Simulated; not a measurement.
Entries from a set of simulations; values are calculated unless marked as measured.

### SrMgAl4Si4 (Mg on 50 % of the Sr sites, one arrangement): unfolded bands

The structure is monoclinic, space group P2/m (No. 10). The conventional cell has a = 7.059 Å, b = 4.137 Å, c = 7.165 Å, α = 90.00°, β = 90.00°, γ = 90.00°. Nearest to Mg lie 6 Si at 2.92 to 3.04 Å. Nearest to Sr lie 6 Si at 3.05 to 3.10 Å. Si has 4 Al at 2.49 to 2.59 Å and 1 Mg at 3.04 Å and 2 Sr at 3.10 Å nearest. Nearest to Si lie 4 Al at 2.48 to 2.60 Å and 2 Mg at 2.92 Å and 1 Sr at 3.05 Å. Nearest to Al lie 4 Si at 2.54 to 2.59 Å. Nearest to Al lie 4 Si at 2.48 to 2.60 Å. It derives from SrAl2Si2. Farther neighbours are not listed.

```yaml
method: DFT, PBE, plane-wave PAW, default files, scalar-relativistic
program: unnamed code
settings_of_one_run: cutoff 420 eV, 6×6×6 k-mesh, Fermi-Dirac occupations, smearing width 0.05 eV, photon energies (21.2, 40.8, 1486.7, 8047.8, 9251.7) eV, gaussian fwhm 0.6 eV, lorentzian fwhm at zero 0.1 eV, lorentzian slope 0.05 eV per eV, sample temperature 20 K, light linear, analyser angle 10 deg from the beam (unpolarised) or the polarisation (linear), emission gaussian fwhm 0.8 eV, DOS method Gaussian, spectral half width 0.1 eV, supercell matrix ([-1, 0, 1], [-1, 0, -1], [0, -2, 0]), paw
cost: 2 runs, 3 min in all on 4 threads of Arm Neoverse V1, shared host (the runs of this entry)
notes: The structure was built from a prototype and need not be the compound’s stable phase. The program’s warnings: gradients without spin orbit. At 1486.7 eV the valence spectrum has its highest listed peaks within 13 eV at 2.5 eV (mixed, Si 3p leading), 4.7 eV (mixed, Si 3s leading) and 7.8 eV (Si 3s), and the deeper Sr 4p line at 17.2 eV is higher still (without the spin–orbit splitting that a measurement shows).
least_gap_of_the_main_run_on_its_meshes_and_path: under 0.05 eV or none
weight_of_the_stored_levels_near_the_edges_6_ev_each_way_at_most_held_by_levels_of_under_half_a_state: 20 %, in 9.4 levels a point
strongest_listed_peak_within_13_ev_of_the_zero_at_1486p7_ev: 7.8 eV binding, mostly Si 3s
strongest_listed_peak_within_13_ev_of_the_zero_at_21p2_ev: 1.2 eV binding, mostly Si 3p
```

In SrMgAl4Si4 (Mg on 50 % of the Sr sites, one arrangement), 44 % of the unfolded weight of the stored levels near the edges (6 eV each way at most) lies in levels of weight 0.8 or more, which follow one band of the small cell, and 20 % in levels under 0.5; close or degenerate levels can share a band's weight without a visible splitting, and the cell has no clear gap on its mesh. At 21.2 eV the valence spectrum has its highest listed peaks within 10.8 eV at 1.2 eV (Si 3p), 2.4 eV (Si 3p), 4.7 eV (mixed, Si 3p leading) and 7.9 eV (Si 3s).

[Logs are printed without paths, hosts, clocks, repeated set-up lines and the standing remarks that a program may print on its own settings, such as how far it seeks lower states.]

[Hosts, paths, dates, database ids (printed as entryN), source tags and the programs' standing remarks are cut or masked in the printed files.]

[Maps of the electrostatic potential energy from the program leave out the sawtooth potential of an applied field or a dipole correction, so their vacuum need not be flat; work functions include it.]
